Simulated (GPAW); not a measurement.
Entries from a set of simulations; values are calculated unless marked as measured.

```
! title: Quasiparticle gap of TeWS (2H monolayer) in GPAW
! method: DFT, LDA, plane waves, PAW (and 1 further level or step)
! program: GPAW 26.7.0
! settings of one run: cutoff 550 eV, GPAW PAW setups 1.2.1 data release, 9×9×1 k-mesh
! cost: 5 runs, 3 min in all on 12 MPI ranks of Arm Neoverse V2, shared host (the runs of this entry)
! notes: Values taken over the cell’s volume include its vacuum. The start is a generated structure, not a measured one. Limits: no spin-orbit coupling. Bands and cutoff are finite, so the gap is not at the basis limit. The miss can reach some tenths of an eV and take either sign; the mesh is an error of its own.
! LDA gap: 1.45 eV, indirect
! G0W0 gap on the mesh: 2.37 eV
! GW settings: 12×12×1 mesh, 101 bands, screening to 48 eV, full frequency, Hilbert transform
! known limits: not at the basis limit; no spin-orbit coupling
CELL_PARAMETERS angstrom
3.28822 0.00000 0.00000
-1.64411 2.84768 0.00000
0.00000 0.00000 14.40000
ATOMIC_POSITIONS crystal
W 0.33333 0.66667 0.50975
S 0.66667 0.33333 0.61183
Te 0.66667 0.33333 0.37841
```

[Paths, hosts, dates, memory and timing lines, banners, echoed tables and standing remarks are left out of the program output.]

[Logs are printed without paths, hosts, clocks, repeated set-up lines and the standing remarks that a program may print on its own settings, such as how far it seeks lower states.]

[Runs of the session that timed out or met a known fault of the program may be left out.]

[Hosts, paths, dates, database ids (printed as entryN), source tags and the programs' standing remarks are cut or masked in the printed files.]
